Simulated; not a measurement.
# Sn wire along [110], 8 atoms a period, H-terminated: bands under strain, part 2 of 3

Wanted: the relaxed geometry and the bands of the Sn wire along [110], 8 atoms a period, H-terminated.

DFT PBE, plane waves, PAW; relaxation of a wire's period (the session's first sound run).

So far. Step 2 (The relaxed wire): The cell's length comes to 4.703 Å with spin left out.

### Step 3. The perfect wire

This step: DFT PBE, plane waves, PAW; bands of a perfect wire.

At the relaxed period the bands are computed along the axis; those that cross an energy going forward count the channels that a perfect wire would open there.

input.yaml reads:

```yaml
crystal:
  lattice:
    - [17.133, 0.0, 0.0]
    - [0.0, 14.36, 0.0]
    - [0.0, 0.0, 4.70283791]
  atoms:
    - { symbol: H, position: [0.200923156, 0.596639096, 0.0] }
    - { symbol: Sn, position: [0.261570074, 0.5, 0.0] }
    - { symbol: Sn, position: [0.546705543, 0.659238952, 0.0] }
    - { symbol: H, position: [0.605547257, 0.758073466, 0.0] }
    - { symbol: Sn, position: [0.645178087, 0.5, 0.0] }
    - { symbol: Sn, position: [0.354821913, 0.5, 0.5] }
    - { symbol: H, position: [0.394452743, 0.241926534, 0.5] }
    - { symbol: H, position: [0.394452743, 0.758073466, 0.5] }
    - { symbol: Sn, position: [0.453294457, 0.340761048, 0.5] }
    - { symbol: Sn, position: [0.453294457, 0.659238952, 0.5] }
    - { symbol: Sn, position: [0.738429926, 0.5, 0.5] }
    - { symbol: H, position: [0.799076844, 0.403360904, 0.5] }
    - { symbol: H, position: [0.799076844, 0.596639096, 0.5] }
    - { symbol: H, position: [0.200923156, 0.403360904, 0.0] }
    - { symbol: Sn, position: [0.546705543, 0.340761048, 0.0] }
    - { symbol: H, position: [0.605547257, 0.241926534, 0.0] }
kpoints:
  mp_grid: { grid: [1, 1, 18] }
  band_path: { path: ["Γ", Z], npoints: 90 }
scf:
  occupations: { method: fermi_dirac, width: 0.05 }
hamiltonian:
  xc: pbe
output:
  dos: { e_range: [-5, 4] }
  write_potential: true
  write_density: true
  volumetric_format: npy
```

On the command line:

```
dft run input.yaml --threads 4 --pin off --max-ram 16384MiB --backend cpu --events-out ev --progress --plain --runs-dir out
```

Numbers of over 12 decimals in the logs are rounded to 6 here.

Output:

```text
[...]
Crystal: 16 atoms, lattice volume = 1157.039 Å³
Basis set: ecut = 420 eV, 22589 PW (Γ)
Bands: 76, of which v1, the nominal top of the filled ones, is band 60 counted from 1 (59 counted from 0)
Symmetry: 8 space group operations
[...]
k-points: 10 of 18
[...]
SCF iter   1: F=—  HF=-48317.244023 eV  |F-HF|=—  |Δ(HF+E_count)|=         —  Δρ=1.09e-3  dr2=2.69e-2  ethr=1.77e-3  ⟨swp⟩=9.2  Hψ=3572  notcnv=0  defer=22
[...]
SCF iter   8: F=-48317.248983 eV  HF=-48317.248983 eV  |F-HF|=4.92e-8  |Δ(HF+E_count)|=   4.04e-7  Δρ=1.02e-6  dr2=1.77e-8  ethr=8.33e-11  ⟨swp⟩=14.1  Hψ=3016  notcnv=0
SCF 1 converged in 8 iterations: F = -48317.248983 eV  dr2 = 1.77e-8
[...]
NSCF: frozen V_eff on 91 k-points
WARN: The output density's exchange-correlation potential varies sharply where the density is thin. Do not read a vacuum level from v_tot or v_xc, or from such a field of the output density. On a cell that repeats whose density bears no net charge and no dipole along the vacuum's axis use v_es (v_loc + v_h of the components); under efield.dipole_correction with no amplitude use v_es + v_field, which holds any externa [...]
SCF converged after 8 iterations
Free energy (F): -48317.248983 eV
[...]
Internal energy: -48317.248983 eV  (E = F + TS)
E sigma→0 (E₀):  -48317.248983 eV
Entropy (-TS):   -0.000000 eV (-0.000 meV/atom)
Fermi energy:    -1.307244 eV
[...]
--- Band table (eV; the first three rows and the last of 10) ---
  k-point 0: bands = [... 56 lower, -2.9078, -2.6298, -2.5208, -1.9695, -0.6371, -0.5350, -0.4804, -0.2517, ... 12 higher]
  k-point 1: bands = [... 56 lower, -3.0232, -2.6714, -2.6563, -2.1888, -0.4024, -0.3466, -0.3175, -0.0903, ... 12 higher]
  k-point 2: bands = [... 56 lower, -3.1017, -2.9751, -2.7083, -2.5941, 0.0228, 0.0554, 0.0725, 0.3357, ... 12 higher]
  k-point 9: bands = [... 56 lower, -3.3780, -3.3780, -3.3529, -3.3529, 0.3208, 0.3208, 0.7395, 0.7395, ... 12 higher]
```

It took 1.7 min on 4 threads of Arm Neoverse V1, shared host; peak memory 4.4 GiB.

Numbers from this step:

```
band gap : 1.332 eV
```

Electronic bands along the path, in eV, zero at the Fermi level; v1 is the highest filled band, c1 the lowest empty one:

| point | v4 | v3 | v2 | v1 | c1 | c2 | c3 | c4 |
| --- | --- | --- | --- | --- | --- | --- | --- | --- |
| Γ | -1.60 | -1.32 | -1.21 | -0.66 | 0.67 | 0.77 | 0.83 | 1.06 |
| halfway | -1.95 | -1.88 | -1.86 | -1.63 | 1.78 | 1.85 | 2.04 | 2.11 |
| Z | -2.07 | -2.07 | -2.05 | -2.05 | 1.63 | 1.63 | 2.05 | 2.05 |

The gap is 1.33 eV, with spin left out.

The path shows a direct gap of 1.33 eV (valence top at Γ, conduction bottom at Γ).

### Step 4. At a strained period, period over the relaxed period 0.96, k-mesh 1×1×14

This step: DFT PBE, plane waves, PAW; relaxation at a fixed period.

The period is set to 0.96 times the relaxed one and the atoms relax within it: strain changes bond lengths and angles, which shifts the bands against each other. Against the first PBE run of this kind, the mesh along the wire has 14 points against 18.

The cell differs from the one that the last finished run ended in (c 4.703 → 4.515 Å).

input.yaml: that of step 3 with these lines changed.

```diff
@@ -4,3 +4,3 @@
     - [0.0, 14.36, 0.0]
-    - [0.0, 0.0, 4.70283791]
+    - [0.0, 0.0, 4.5147243936]
   atoms:
@@ -23,3 +23,3 @@
 kpoints:
-  mp_grid: { grid: [1, 1, 18] }
+  mp_grid: { grid: [1, 1, 14] }
   band_path: { path: ["Γ", Z], npoints: 90 }
@@ -29,6 +29,6 @@
   xc: pbe
+relax:
+  max_steps: 40
+  f_tol: 0.02
 output:
-  dos: { e_range: [-5, 4] }
-  write_potential: true
-  write_density: true
-  volumetric_format: npy
+  stress: true
```

Output:

```text
Warning: output.stress: scf.convergence.dr2_threshold = 1e-7 eV (the SCF's general default) is looser than the 1.6e-9 eV advised for a printed stress (1e-10 eV for each atom of the cell: 16). What an SCF threshold leaves in a stress goes as its square root, and in the free energy as the threshold itself, and one threshold admits the most on a small cell: [figures from the program's tests cut] Every solve of this run  [...]
[...]
Crystal: 16 atoms, lattice volume = 1110.757 Å³
Basis set: ecut = 420 eV, 21713 PW (Γ), exchange–correlation on 240×192×64 points (8 copies of the dense FFT grid, shifted against one another)
Bands: 76, of which v1, the nominal top of the filled ones, is band 60 counted from 1 (59 counted from 0)
Symmetry: 8 space group operations
[...]
k-points: 8 of 14
[...]
SCF iter   1: F=—  HF=-48317.078770 eV  |F-HF|=—  |Δ(HF+E_count)|=         —  Δρ=1.01e-3  dr2=2.33e-2  ethr=1.77e-3  ⟨swp⟩=9.9  Hψ=2909  notcnv=0  defer=8
[...]
SCF iter   6: F=-48317.084315 eV  HF=-48317.084314 eV  |F-HF|=8.56e-7  |Δ(HF+E_count)|=   6.10e-6  Δρ=8.97e-6  dr2=2.22e-6  ethr=8.33e-9  ⟨swp⟩=5.2  Hψ=1832  notcnv=0
SCF 1 converged in 6 iterations: F = -48317.084315 eV  dr2 = 2.22e-6
[...]
relax step   1: F+E_penalty+E_count = -48317.08431460 eV  Δ(F+E_penalty+E_count) = +0.000e0 eV  max|allowed force component| = 4.308e-1 eV/Å  Δτ_max = 0.0000 Å  (6 SCF iters, dr2 threshold 1.00e-5 eV, accepted)
[...]
SCF iter   6: F=-48316.857922 eV  HF=-48316.857919 eV  |F-HF|=2.60e-6  |Δ(HF+E_count)|=   3.67e-5  Δρ=1.52e-5  dr2=3.12e-6  ethr=9.67e-9  ⟨swp⟩=5.1  Hψ=2146  notcnv=0
SCF 2 converged in 6 iterations: F = -48316.857922 eV  dr2 = 3.12e-6
[...]
relax step   2: F+E_penalty+E_count = -48316.85792153 eV  Δ(F+E_penalty+E_count) = +2.264e-1 eV  max|allowed force component| = 1.083e0 eV/Å  Δτ_max = 0.1946 Å  (6 SCF iters, dr2 threshold 1.16e-5 eV, rejected (line search))
SCF iter   1: F=—  HF=-48317.168589 eV  |F-HF|=—  |Δ(HF+E_count)|=         —  Δρ=5.02e-3  dr2=1.66e-1  ethr=1.54e-3  ⟨swp⟩=5.2  Hψ=1699  notcnv=0  defer=20
[...]
SCF iter   8: F=-48317.140169 eV  HF=-48317.140169 eV  |F-HF|=5.46e-9  |Δ(HF+E_count)|=   9.05e-8  Δρ=1.69e-6  dr2=3.50e-8  ethr=8.33e-11  ⟨swp⟩=5.5  Hψ=2053  notcnv=0
SCF 3 converged in 8 iterations: F = -48317.140169 eV  dr2 = 3.50e-8
relax step   3: F+E_penalty+E_count = -48317.14016856 eV  Δ(F+E_penalty+E_count) = -5.585e-2 eV  max|allowed force component| = 3.835e-2 eV/Å  Δτ_max = 0.0847 Å  (8 SCF iters, accepted)
[...]
relax step   4: F+E_penalty+E_count = -48317.13652688 eV  Δ(F+E_penalty+E_count) = +3.642e-3 eV  max|allowed force component| = 5.650e-2 eV/Å  Δτ_max = 0.0546 Å  (7 SCF iters, rejected (line search))
SCF iter   1: F=—  HF=-48317.142951 eV  |F-HF|=—  |Δ(HF+E_count)|=         —  Δρ=1.13e-3  dr2=9.82e-3  ethr=8.55e-5  ⟨swp⟩=3.8  Hψ=1068  notcnv=0  defer=68
[...]
SCF iter   7: F=-48317.140893 eV  HF=-48317.140893 eV  |F-HF|=5.40e-9  |Δ(HF+E_count)|=   2.20e-8  Δρ=1.10e-6  dr2=1.80e-8  ethr=8.33e-11  ⟨swp⟩=4.0  Hψ=1949  notcnv=0
SCF 5 converged in 7 iterations: F = -48317.140893 eV  dr2 = 1.80e-8
relax step   5: F+E_penalty+E_count = -48317.14089251 eV  Δ(F+E_penalty+E_count) = -7.240e-4 eV  max|allowed force component| = 2.794e-3 eV/Å  Δτ_max = 0.0136 Å  (7 SCF iters, accepted)
[...]
the band table was solved once a step of the walk had ended and its energy, with any forces and stress, was formed, with the checks that follow a solve (3527 applications of the Hamiltonian). They found nothing against the state; the energy, forces and stress were not computed again (output.eigenvalues in the input reference)
[...]
SCF converged after 7 iterations
Free energy (F): -48317.140893 eV
[...]
Internal energy: -48317.140892 eV  (E = F + TS)
E sigma→0 (E₀):  -48317.140892 eV
Entropy (-TS):   -0.000000 eV (-0.000 meV/atom)
Fermi energy:    -0.853507 eV
[...]
--- Forces (eV/Å), atoms counted from 1 ---
  atom   1  H      0.00032448     0.00048623     0.00000000
  atom   2  Sn    -0.00164816     0.00000000     0.00000000
  atom   3  Sn     0.00240257     0.00241332     0.00000000
  atom   4  H     -0.00279388    -0.00102638     0.00000000
  atom   5  Sn    -0.00079136     0.00000000     0.00000000
  atom   6  Sn     0.00079136     0.00000000     0.00000000
  atom   7  H      0.00279388     0.00102638     0.00000000
  atom   8  H      0.00279388    -0.00102638     0.00000000
  atom   9  Sn    -0.00240257    -0.00241332     0.00000000
  atom  10  Sn    -0.00240257     0.00241332     0.00000000
  atom  11  Sn     0.00164816     0.00000000     0.00000000
  atom  12  H     -0.00032448    -0.00048623     0.00000000
  atom  13  H     -0.00032448     0.00048623     0.00000000
  atom  14  H      0.00032448    -0.00048623     0.00000000
  atom  15  Sn     0.00240257    -0.00241332     0.00000000
  atom  16  H     -0.00279388     0.00102638     0.00000000
  max |Σ_I F_I| component: 4.34e-19 eV/Å
--- Stress (GPa, compression-positive) ---
       -0.001584       0.000000       0.000000
        0.000000       0.003907       0.000000
        0.000000       0.000000       0.784696
  P = ⅓ Tr σ = 0.2623 GPa (2.623 kbar)
--- Band table (eV; the first three rows and the last of 8) ---
  k-point 0: bands = [... 56 lower, -2.7860, -2.2038, -2.0850, -1.5381, -0.1633, -0.0341, -0.0040, 0.3167, ... 12 higher]
  k-point 1: bands = [... 56 lower, -2.9232, -2.3925, -2.3685, -1.9135, 0.1497, 0.2508, 0.2523, 0.6255, ... 12 higher]
  k-point 2: bands = [... 56 lower, -3.0807, -2.8805, -2.6418, -2.5290, 0.4960, 0.6312, 0.7266, 1.1757, ... 12 higher]
  k-point 7: bands = [... 56 lower, -3.3506, -3.3506, -3.2560, -3.2560, 0.3546, 0.3546, 0.8108, 0.8108, ... 12 higher]
--- Relaxed structure (5 steps of the walk, 3 accepted, 0 SCFs on fresh bases) ---
  F+E_penalty+E_count = -48317.14089251 eV   max|allowed force component| = 2.794e-3 eV/Å
  atoms:
    - { symbol: H, position: [0.196259, 0.596942, 0.0] }
    - { symbol: Sn, position: [0.256393, 0.5, 0.0] }
    - { symbol: Sn, position: [0.548806, 0.659328, 0.0] }
    - { symbol: H, position: [0.607102, 0.758469, 0.0] }
    - { symbol: Sn, position: [0.646226, 0.5, 0.0] }
    - { symbol: Sn, position: [0.353774, 0.5, 0.5] }
    - { symbol: H, position: [0.392898, 0.241531, 0.5] }
    - { symbol: H, position: [0.392898, 0.758469, 0.5] }
    - { symbol: Sn, position: [0.451194, 0.340672, 0.5] }
    - { symbol: Sn, position: [0.451194, 0.659328, 0.5] }
    - { symbol: Sn, position: [0.743607, 0.5, 0.5] }
    - { symbol: H, position: [0.803741, 0.403058, 0.5] }
    - { symbol: H, position: [0.803741, 0.596942, 0.5] }
    - { symbol: H, position: [0.196259, 0.403058, 0.0] }
    - { symbol: Sn, position: [0.548806, 0.340672, 0.0] }
    - { symbol: H, position: [0.607102, 0.241531, 0.0] }
```

Wall time 2.3 min (4 threads); peak memory 4.3 GiB.

Step by step:

| step | energy less that of the first step (eV) | largest force component (eV/Å) |
| --- | --- | --- |
| 1 | 0.0000 | 0.4308 |
| 2 | 0.2264 | 1.0828 |
| 3 | -0.0559 | 0.0384 |
| 4 | -0.0522 | 0.0565 |
| 5 | -0.0566 | 0.0028 |

Relaxation steps 2, 4 were tried and not accepted.

The run keeps the 8 symmetry operations that it works with, so distortions that break them were not tested.

The atoms that moved most (Å):

| atom | dx | dy | dz | length |
| --- | --- | --- | --- | --- |
| Sn11 | 0.089 | 0.000 | 0.000 | 0.089 |
| Sn2 | -0.089 | 0.000 | 0.000 | 0.089 |
| H12 | 0.080 | -0.004 | 0.000 | 0.080 |
| H13 | 0.080 | 0.004 | 0.000 | 0.080 |
| H14 | -0.080 | -0.004 | 0.000 | 0.080 |
| H1 | -0.080 | 0.004 | 0.000 | 0.080 |
| Sn10 | -0.036 | 0.001 | 0.000 | 0.036 |
| Sn9 | -0.036 | -0.001 | 0.000 | 0.036 |

Final coordinates:

```xyz
16
Lattice="17.1330 0.0000 0.0000 0.0000 14.3600 0.0000 0.0000 0.0000 4.5147" Properties=species:S:1:pos:R:3
H     3.3625    8.5721    0.0000
Sn    4.3928    7.1800    0.0000
Sn    9.4027    9.4680    0.0000
H    10.4015   10.8916    0.0000
Sn   11.0718    7.1800    0.0000
Sn    6.0612    7.1800    2.2574
H     6.7315    3.4684    2.2574
H     6.7315   10.8916    2.2574
Sn    7.7303    4.8920    2.2574
Sn    7.7303    9.4680    2.2574
Sn   12.7402    7.1800    2.2574
H    13.7705    5.7879    2.2574
H    13.7705    8.5721    2.2574
H     3.3625    5.7879    0.0000
Sn    9.4027    4.8920    0.0000
H    10.4015    3.4684    0.0000
```

Numbers from this step:

| Item | Value |
| --- | --- |
| band gap | 1.375 eV |

The electronic bands at the labelled points (eV, zero at the Fermi level; v1 is the highest filled band, c1 the lowest empty one):

| point | v4 | v3 | v2 | v1 | c1 | c2 | c3 | c4 |
| --- | --- | --- | --- | --- | --- | --- | --- | --- |
| Γ | -1.93 | -1.35 | -1.23 | -0.68 | 0.69 | 0.82 | 0.85 | 1.17 |
| halfway | -2.31 | -2.28 | -2.24 | -2.03 | 1.43 | 1.52 | 1.67 | 1.75 |
| Z | -2.50 | -2.50 | -2.40 | -2.40 | 1.21 | 1.21 | 1.66 | 1.66 |

The gap is 1.37 eV, against 1.33 eV under PBE at the relaxed period.

### Step 5. At a strained period, period over the relaxed period 0.98, k-mesh 1×1×14

The period is set to 0.98 times the relaxed one and the atoms relax within it: strain changes bond lengths and angles, which shifts the bands against each other. Against the first PBE run of this kind, the mesh along the wire has 14 points against 18.

The cell differs from the one that the last finished run ended in (c 4.515 → 4.609 Å).

input.yaml: that of step 4 with these lines changed.

```diff
@@ -4,3 +4,3 @@
     - [0.0, 14.36, 0.0]
-    - [0.0, 0.0, 4.5147243936]
+    - [0.0, 0.0, 4.6087811518]
   atoms:
```

Output:

```text
[...]
Crystal: 16 atoms, lattice volume = 1133.898 Å³
Basis set: ecut = 420 eV, 22157 PW (Γ), exchange–correlation on 240×192×64 points (8 copies of the dense FFT grid, shifted against one another)
Bands: 76, of which v1, the nominal top of the filled ones, is band 60 counted from 1 (59 counted from 0)
Symmetry: 8 space group operations
[...]
- { symbol: H, position: [0.393598, 0.758036, 0.5] }
    - { symbol: Sn, position: [0.452273, 0.340844, 0.5] }
    - { symbol: Sn, position: [0.452273, 0.659156, 0.5] }
    - { symbol: Sn, position: [0.740891, 0.500000, 0.5] }
    - { symbol: H, position: [0.801235, 0.403153, 0.5] }
    - { symbol: H, position: [0.801235, 0.596847, 0.5] }
    - { symbol: H, position: [0.198765, 0.403153, 0] }
    - { symbol: Sn, position: [0.547727, 0.340844, 0] }
    - { symbol: H, position: [0.606402, 0.241964, 0] }
[key lines of the parts left out:]
SCF converged after 8 iterations
Free energy (F): -48317.223576 eV
Fermi energy:    -1.085019 eV
P = ⅓ Tr σ = 0.1302 GPa (1.302 kbar)
```

It took 1.9 min on 4 threads; peak memory 4.4 GiB; 7.3 min of CPU time.

Step by step:

| step | energy less that of the first step (eV) | largest force component (eV/Å) |
| --- | --- | --- |
| 1 | 0.0000 | 0.2058 |
| 2 | 0.0814 | 0.6431 |
| 3 | -0.0133 | 0.0110 |

Relaxation step 2 was tried and not accepted.

The run keeps the 8 symmetry operations that it works with, so distortions that break them were not tested.

The atoms that moved most (Å):

| atom | dx | dy | dz | length |
| --- | --- | --- | --- | --- |
| Sn2 | -0.042 | 0.000 | 0.000 | 0.042 |
| Sn11 | 0.042 | 0.000 | 0.000 | 0.042 |
| H13 | 0.037 | 0.003 | 0.000 | 0.037 |
| H12 | 0.037 | -0.003 | 0.000 | 0.037 |
| H1 | -0.037 | 0.003 | 0.000 | 0.037 |
| H14 | -0.037 | -0.003 | 0.000 | 0.037 |
| Sn9 | -0.018 | 0.001 | 0.000 | 0.018 |
| Sn10 | -0.018 | -0.001 | 0.000 | 0.018 |

The relaxed structure:

```xyz
16
Lattice="17.1330 0.0000 0.0000 0.0000 14.3600 0.0000 0.0000 0.0000 4.6088" Properties=species:S:1:pos:R:3
H     3.4054    8.5707    0.0000
Sn    4.4393    7.1800    0.0000
Sn    9.3842    9.4655    0.0000
H    10.3895   10.8854    0.0000
Sn   11.0628    7.1800    0.0000
Sn    6.0702    7.1800    2.3044
H     6.7435    3.4746    2.3044
H     6.7435   10.8854    2.3044
Sn    7.7488    4.8945    2.3044
Sn    7.7488    9.4655    2.3044
Sn   12.6937    7.1800    2.3044
H    13.7276    5.7893    2.3044
H    13.7276    8.5707    2.3044
H     3.4054    5.7893    0.0000
Sn    9.3842    4.8945    0.0000
H    10.3895    3.4746    0.0000
```

The gap is 1.37 eV, against 1.33 eV under PBE at the relaxed period.

### Step 6. Strain along the wire, period over the relaxed period 1.02, k-mesh 1×1×13

The period is set to 1.02 times the relaxed one and the atoms relax within it: strain changes bond lengths and angles, which shifts the bands against each other. Against the first PBE run of this kind, the mesh along the wire has 13 points against 18.

The cell differs from the one that the last finished run ended in (c 4.609 → 4.797 Å).

input.yaml: that of step 5 with these lines changed.

```diff
@@ -4,3 +4,3 @@
     - [0.0, 14.36, 0.0]
-    - [0.0, 0.0, 4.6087811518]
+    - [0.0, 0.0, 4.7968946682]
   atoms:
@@ -23,3 +23,3 @@
 kpoints:
-  mp_grid: { grid: [1, 1, 14] }
+  mp_grid: { grid: [1, 1, 13] }
   band_path: { path: ["Γ", Z], npoints: 90 }
```

Output:

```text
[...]
Crystal: 16 atoms, lattice volume = 1180.179 Å³
Basis set: ecut = 420 eV, 22979 PW (Γ), exchange–correlation on 240×192×72 points (8 copies of the dense FFT grid, shifted against one another)
Bands: 76, of which v1, the nominal top of the filled ones, is band 60 counted from 1 (59 counted from 0)
Symmetry: 8 space group operations
[...]
- { symbol: H, position: [0.395741, 0.758019, 0.5] }
    - { symbol: Sn, position: [0.454220, 0.341193, 0.5] }
    - { symbol: Sn, position: [0.454220, 0.658807, 0.5] }
    - { symbol: Sn, position: [0.736056, 0.5, 0.5] }
    - { symbol: H, position: [0.796848, 0.403380, 0.5] }
    - { symbol: H, position: [0.796848, 0.596620, 0.5] }
    - { symbol: H, position: [0.203152, 0.403380, 0.0] }
    - { symbol: Sn, position: [0.545780, 0.341193, 0.0] }
    - { symbol: H, position: [0.604259, 0.241981, 0.0] }
[key lines of the parts left out:]
SCF converged after 6 iterations
Free energy (F): -48317.221626 eV
Fermi energy:    -1.513259 eV
P = ⅓ Tr σ = -0.1188 GPa (-1.188 kbar)
```

Wall time 2.1 min (4 threads); peak memory 4.5 GiB; 8.5 min of CPU time.

Relaxation path:

| step | energy less that of the first step (eV) | largest force component (eV/Å) |
| --- | --- | --- |
| 1 | 0.0000 | 0.1619 |
| 2 | 0.1017 | 0.7022 |
| 3 | -0.0094 | 0.0262 |
| 4 | -0.0093 | 0.0211 |
| 5 | -0.0097 | 0.0015 |

Relaxation steps 2, 4 were tried and not accepted.

Forces are held to the 8 operations that the run works with; a distortion that breaks them can't arise in this run.

The atoms that moved most (Å):

| atom | dx | dy | dz | length |
| --- | --- | --- | --- | --- |
| Sn11 | -0.041 | 0.000 | 0.000 | 0.041 |
| Sn2 | 0.041 | 0.000 | 0.000 | 0.041 |
| H14 | 0.038 | 0.000 | 0.000 | 0.038 |
| H1 | 0.038 | 0.000 | 0.000 | 0.038 |
| H12 | -0.038 | 0.000 | 0.000 | 0.038 |
| H13 | -0.038 | 0.000 | 0.000 | 0.038 |
| H4 | -0.022 | -0.001 | 0.000 | 0.022 |
| H16 | -0.022 | 0.001 | 0.000 | 0.022 |

Final coordinates:

```xyz
16
Lattice="17.1330 0.0000 0.0000 0.0000 14.3600 0.0000 0.0000 0.0000 4.7969" Properties=species:S:1:pos:R:3
H     3.4806    8.5675    0.0000
Sn    4.5222    7.1800    0.0000
Sn    9.3508    9.4605    0.0000
H    10.3528   10.8852    0.0000
Sn   11.0472    7.1800    0.0000
Sn    6.0858    7.1800    2.3984
H     6.7802    3.4748    2.3984
H     6.7802   10.8852    2.3984
Sn    7.7822    4.8995    2.3984
Sn    7.7822    9.4605    2.3984
Sn   12.6108    7.1800    2.3984
H    13.6524    5.7925    2.3984
H    13.6524    8.5675    2.3984
H     3.4806    5.7925    0.0000
Sn    9.3508    4.8995    0.0000
H    10.3528    3.4748    0.0000
```

The gap is 1.27 eV, against 1.33 eV under PBE at the relaxed period.

(Continued in part 3 of 3.)

[Logs are printed without paths, hosts, clocks, repeated set-up lines and the standing remarks that a program may print on its own settings, such as how far it seeks lower states.]

[Hosts, paths, dates, database ids (printed as entryN), source tags and the programs' standing remarks are cut or masked in the printed files.]
